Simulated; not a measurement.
# Gap series from Al(111) / 3.5 Å vacuum / Al(111), part 2 of 2

Aim: how fast does the conductance fall with the vacuum gap, starting from Al(111) / 3.5 Å vacuum / Al(111)?

unnamed code; plane-wave DFT, r2SCAN, PAW files; density and current solved under bias between two reservoirs (Landauer), atoms on ideal sites.

So far, voltage drop at 0.25 V (V): step 2 (gap of 3.5 Å) 0.127; step 3 (another cell, gap 4.5 A, plane to plane) 0.218.

**4. Gap of 5.5 Å, plane to plane**

The gap changes to 5.5 Å.

The cell differs from the one that the last finished run ended in (c 65.242 → 66.242 Å).

File input.yaml:

```yaml
crystal:
  lattice:
    - [2.862347037, 0.0, 0.0]
    - [-1.4311735185, 2.4788652485, 0.0]
    - [0.0, 0.0, 66.2419313834]
  atoms:
    - { symbol: Al, position: [0.0, 0.0, 0.1056732473] }
    - { symbol: Al, position: [0.3333333333, 0.6666666667, 0.1409544736] }
    - { symbol: Al, position: [0.6666666667, 0.3333333333, 0.1762356999] }
    - { symbol: Al, position: [0.0, 0.0, 0.2115169261] }
    - { symbol: Al, position: [0.3333333333, 0.6666666667, 0.2467981524] }
    - { symbol: Al, position: [0.6666666667, 0.3333333333, 0.2820793787] }
    - { symbol: Al, position: [0.0, 0.0, 0.3173606049] }
    - { symbol: Al, position: [0.3333333333, 0.6666666667, 0.3526418312] }
    - { symbol: Al, position: [0.6666666667, 0.3333333333, 0.3879230574] }
    - { symbol: Al, position: [0.0, 0.0, 0.4232042837] }
    - { symbol: Al, position: [0.3333333333, 0.6666666667, 0.45848551] }
    - { symbol: Al, position: [0.0, 0.0, 0.54151449] }
    - { symbol: Al, position: [0.3333333333, 0.6666666667, 0.5767957163] }
    - { symbol: Al, position: [0.6666666667, 0.3333333333, 0.6120769426] }
    - { symbol: Al, position: [0.0, 0.0, 0.6473581688] }
    - { symbol: Al, position: [0.3333333333, 0.6666666667, 0.6826393951] }
    - { symbol: Al, position: [0.6666666667, 0.3333333333, 0.7179206213] }
    - { symbol: Al, position: [0.0, 0.0, 0.7532018476] }
    - { symbol: Al, position: [0.3333333333, 0.6666666667, 0.7884830739] }
    - { symbol: Al, position: [0.6666666667, 0.3333333333, 0.8237643001] }
    - { symbol: Al, position: [0.0, 0.0, 0.8590455264] }
    - { symbol: Al, position: [0.3333333333, 0.6666666667, 0.8943267527] }
kpoints:
  mp_grid: { grid: [8, 8, 1] }
hamiltonian:
  xc: r2scan
scf:
  occupations: { method: fermi_dirac, width: 0.1 }
  max_iter: 80
output:
  current_voltage:
    leads: [[4, 5], [15, 16]]
    bias: [0.25, 0.5, 1.0]
    kmesh: [18, 18]
    de: 0.036
    electrode_ends: [10, 11]
  write_potential: true
  write_density: true
  volumetric_format: npy
```

On the command line:

```bash
dft run input.yaml --threads 8 --pin off --max-ram 14336MiB --backend cpu --events-out ev --progress --plain --runs-dir out
```

Numbers of over 12 decimals in the logs are rounded to 6 here.

The log of the run:

```text
[...]
Crystal: 22 atoms, lattice volume = 470.011 Å³
Basis set: ecut = 500 eV, 11821 PW (Γ), exchange–correlation on 96×96×1944 points (64 copies of the dense FFT grid, shifted against one another)
Bands: 55, of which v1, the nominal top of the filled ones, is band 33 counted from 1 (32 counted from 0)
Symmetry: 12 space group operations
[...]
k-points: 10 of 64
[...]
k-point 2: bands = [... 29 lower, 6.2098, 7.0292, 7.1130, 7.5252, 7.5914, 7.9254, 7.9320, 8.0394, ... 18 higher]
  k-point 9: bands = [... 29 lower, 3.8574, 4.0031, 4.0048, 4.0924, 4.0947, 4.3016, 4.3017, 4.5615, ... 18 higher]
--- Current–voltage curve ---
[...]
electrodes : end at 30.37 and 35.87 Å
  density    : 91 bands, filled at a thermal energy of 1.000e-1 eV; current at 300 K
[...]
At 0 V the conductance is 2.6872e-6 S, 3.7873e13 S/m².
[key lines of the parts left out:]
SCF converged after 7 iterations
Free energy (F): -11887.278973 eV
Fermi energy:    5.204627 eV
```

Run time: 2.5 min. Hardware: 8 threads of Arm Neoverse V2, shared host; peak memory 4.5 GiB; 17 min of CPU time.

Numbers from this step:

- free energy: -11887.2790 eV
- energy at zero smearing: -11887.1329 eV
- Fermi energy: 5.205 eV
- conductance at 0 V: 3.79e13 S/m²
- conductance at 0 V per cell: 0.03468 G₀
- current at 0.25 V: 5.59e-7 A
- voltage drop at 0.25 V: 0.2441 V
- current at 0.5 V: 1.17e-6 A
- voltage drop at 0.5 V: 0.4886 V
- current at 1 V: 2.40e-6 A
- voltage drop at 1 V: 0.9792 V
- I/V at the lowest positive bias, per cell: 0.02886 G₀

Cell area 7.095 Å². The current through one cell, I by bias:

| bias (V) | current through one cell, I (μA) |
| --- | --- |
| 0.000 | 0 |
| 0.250 | 0.559 |
| 0.500 | 1.17 |
| 1.000 | 2.40 |

I/V at 0.25 V is 0.02886 G0 per cell, against 0.1477 at 4.5 Å.

**5. Gap of 6.5 Å, plane to plane**

The gap changes to 6.5 Å.

The cell differs from the one that the last finished run ended in (c 66.242 → 67.242 Å).

File input.yaml:

```yaml
crystal:
  lattice:
    - [2.862347037, 0.0, 0.0]
    - [-1.4311735185, 2.4788652485, 0.0]
    - [0.0, 0.0, 67.2419313834]
  atoms:
    - { symbol: Al, position: [0.0, 0.0, 0.1041017094] }
    - { symbol: Al, position: [0.3333333333, 0.6666666667, 0.1388582448] }
    - { symbol: Al, position: [0.6666666667, 0.3333333333, 0.1736147802] }
    - { symbol: Al, position: [0.0, 0.0, 0.2083713156] }
    - { symbol: Al, position: [0.3333333333, 0.6666666667, 0.243127851] }
    - { symbol: Al, position: [0.6666666667, 0.3333333333, 0.2778843864] }
    - { symbol: Al, position: [0.0, 0.0, 0.3126409219] }
    - { symbol: Al, position: [0.3333333333, 0.6666666667, 0.3473974573] }
    - { symbol: Al, position: [0.6666666667, 0.3333333333, 0.3821539927] }
    - { symbol: Al, position: [0.0, 0.0, 0.4169105281] }
    - { symbol: Al, position: [0.3333333333, 0.6666666667, 0.4516670635] }
    - { symbol: Al, position: [0.0, 0.0, 0.5483329365] }
    - { symbol: Al, position: [0.3333333333, 0.6666666667, 0.5830894719] }
    - { symbol: Al, position: [0.6666666667, 0.3333333333, 0.6178460073] }
    - { symbol: Al, position: [0.0, 0.0, 0.6526025427] }
    - { symbol: Al, position: [0.3333333333, 0.6666666667, 0.6873590781] }
    - { symbol: Al, position: [0.6666666667, 0.3333333333, 0.7221156136] }
    - { symbol: Al, position: [0.0, 0.0, 0.756872149] }
    - { symbol: Al, position: [0.3333333333, 0.6666666667, 0.7916286844] }
    - { symbol: Al, position: [0.6666666667, 0.3333333333, 0.8263852198] }
    - { symbol: Al, position: [0.0, 0.0, 0.8611417552] }
    - { symbol: Al, position: [0.3333333333, 0.6666666667, 0.8958982906] }
kpoints:
  mp_grid: { grid: [8, 8, 1] }
hamiltonian:
  xc: r2scan
scf:
  occupations: { method: fermi_dirac, width: 0.1 }
  max_iter: 80
output:
  current_voltage:
    leads: [[4, 5], [15, 16]]
    bias: [0.25, 0.5, 1.0]
    kmesh: [18, 18]
    de: 0.036
    electrode_ends: [10, 11]
  write_potential: true
  write_density: true
  volumetric_format: npy
```

The log of the run:

```text
[...]
Crystal: 22 atoms, lattice volume = 477.107 Å³
Basis set: ecut = 500 eV, 12017 PW (Γ), exchange–correlation on 96×96×2000 points (64 copies of the dense FFT grid, shifted against one another)
Bands: 55, of which v1, the nominal top of the filled ones, is band 33 counted from 1 (32 counted from 0)
Symmetry: 12 space group operations
[...]
k-points: 10 of 64
[...]
k-point 2: bands = [... 29 lower, 6.0420, 6.9148, 6.9552, 7.4030, 7.4380, 7.7906, 7.7942, 7.9203, ... 18 higher]
  k-point 9: bands = [... 29 lower, 3.7205, 3.8669, 3.8672, 3.9565, 3.9569, 4.1648, 4.1649, 4.4252, ... 18 higher]
--- Current–voltage curve ---
[...]
electrodes : end at 30.37 and 36.87 Å
  density    : 91 bands, filled at a thermal energy of 1.000e-1 eV; current at 300 K
[...]
At 0 V the conductance is 6.8984e-7 S, 9.7223e12 S/m².
[key lines of the parts left out:]
SCF converged after 7 iterations
Free energy (F): -11887.260521 eV
Fermi energy:    5.067808 eV
```

The job ended after 2.6 min (8 threads; peak memory 4.6 GiB).

Numbers from this step:

```
free energy                               : -11887.2605 eV
energy at zero smearing                   : -11887.1139 eV
Fermi energy                              : 5.068 eV
conductance at 0 V                        : 9.72e12 S/m²
conductance at 0 V per cell               : 0.008903 G₀
current at 0.25 V                         : 8.52e-8 A
voltage drop at 0.25 V                    : 0.2481 V
current at 0.5 V                          : 1.75e-7 A
voltage drop at 0.5 V                     : 0.4962 V
current at 1 V                            : 3.63e-7 A
voltage drop at 1 V                       : 0.9928 V
I/V at the lowest positive bias, per cell : 0.004399 G₀
```

Cell area 7.095 Å². Current through one cell, I against bias:

| bias (V) | current through one cell, I (nA) |
| --- | --- |
| 0.000 | 0 |
| 0.250 | 85.2 |
| 0.500 | 175 |
| 1.000 | 363 |

I/V at 0.25 V is 0.004399 G0 per cell, against 0.02886 at 5.5 Å. The conductance at 0 V is 2.0 times that: the program adds narrow levels between its energy steps, which lift the value at 0 V over the thermal mean of the listed points, 0.0054, and weigh less under bias.

By hand for the two widest gaps: β = ln(0.0289/0.00440) / (6.5 − 5.5) Å = 1.88 Å⁻¹, and ħ²β²/8m = 0.9525 eV Å² × β² = 3.37 eV.

**6. All levels side by side**

Times are for 8 threads of Arm Neoverse V2, shared host. The runs compared:

| no. | gap (A, plane to plane) | I/V at the lowest positive bias, per cell (G₀) | current at 0.25 V (A) | current at 0.5 V (A) | time | memory (GiB) |
| --- | --- | --- | --- | --- | --- | --- |
| 1 | 3.5 | 0.5747 | 1.11e-5 | 2.20e-5 | 2.3 min | 4.5 |
| 2 | 4.5 | 0.1477 | 2.86e-6 | 5.88e-6 | 2.4 min | 4.4 |
| 3 | 5.5 | 0.02886 | 5.59e-7 | 1.17e-6 | 2.5 min | 4.5 |
| 4 | 6.5 | 0.004399 | 8.52e-8 | 1.75e-7 | 2.6 min | 4.6 |

The runs together. Transmission per spin at 0 V, zone mean against energy, zero at the Fermi level:

| energy (eV) | 3.5 | 4.5 | 5.5 | 6.5 |
| --- | --- | --- | --- | --- |
| -0.288 | 0.596 | 0.142 | 0.0253 | 0.00339 |
| -0.252 | 0.606 | 0.176 | 0.0248 | 0.00346 |
| -0.216 | 0.593 | 0.142 | 0.0251 | 0.00357 |
| -0.180 | 0.572 | 0.141 | 0.0256 | 0.00368 |
| -0.144 | 0.562 | 0.140 | 0.0260 | 0.00380 |
| -0.108 | 0.554 | 0.140 | 0.0265 | 0.00393 |
| -0.072 | 0.576 | 0.141 | 0.0270 | 0.00405 |
| -0.036 | 0.586 | 0.147 | 0.0279 | 0.00422 |
| 0.000 | 0.590 | 0.148 | 0.0398 | 0.00720 |
| 0.036 | 0.590 | 0.153 | 0.0328 | 0.00459 |
| 0.072 | 0.584 | 0.176 | 0.0300 | 0.00469 |
| 0.108 | 0.593 | 0.154 | 0.0320 | 0.00520 |
| 0.144 | 0.575 | 0.155 | 0.0384 | 0.00506 |
| 0.180 | 0.601 | 0.158 | 0.0323 | 0.00521 |
| 0.216 | 0.593 | 0.161 | 0.0331 | 0.00540 |
| 0.252 | 0.595 | 0.164 | 0.0339 | 0.00560 |
| 0.288 | 0.601 | 0.167 | 0.0485 | 0.00585 |

**7. Results**

| Quantity | Value |
| --- | --- |
| I/V at 0.25 V, gap 3.5 Å | 0.5747 G0 per cell |
| I/V at 0.25 V, gap 4.5 Å | 0.1477 G0 per cell |
| I/V at 0.25 V, gap 5.5 Å | 0.02886 G0 per cell |
| I/V at 0.25 V, gap 6.5 Å | 0.004399 G0 per cell |
| decay constant β over all gaps | 1.63 Å⁻¹ |
| decay constant β between the two widest gaps | 1.88 Å⁻¹ |
| apparent barrier ħ²β²/8m from the widest gaps | 3.37 eV |

In words: Between the two widest gaps the current (at 0.25 V) falls by a factor of 6.6 per ångström (β = 1.9 Å⁻¹), an apparent barrier of 3.4 eV. The gaps are counted from plane to plane of nuclei. Over all gaps β is 1.6 Å⁻¹, lower, since the current saturates towards contact (0.57 G0 per cell at 3.5 Å). An apparent barrier under the work function is expected while the two surface potentials overlap. The conductance at 0 V is 2.0 times I/V at 6.5 Å. At 6.5 Å the program adds narrow levels between its energy steps, which lift the value at 0 V over the thermal mean of the listed points, 0.0054, and weigh less under bias. The decay is taken from the current. At 1 V the share of the bias that falls between the cuts in the two leads rises from 55 % at 3.5 Å to 99.3 % at 6.5 Å. On every other k-point the current at 4.5 Å differs by up to 6.5 % (at 0.25 V), a sign, though no proof, that the mesh serves.

[Logs are printed without paths, hosts, clocks, repeated set-up lines and the standing remarks that a program may print on its own settings, such as how far it seeks lower states.]

[Hosts, paths, dates, database ids (printed as entryN), source tags and the programs' standing remarks are cut or masked in the printed files.]
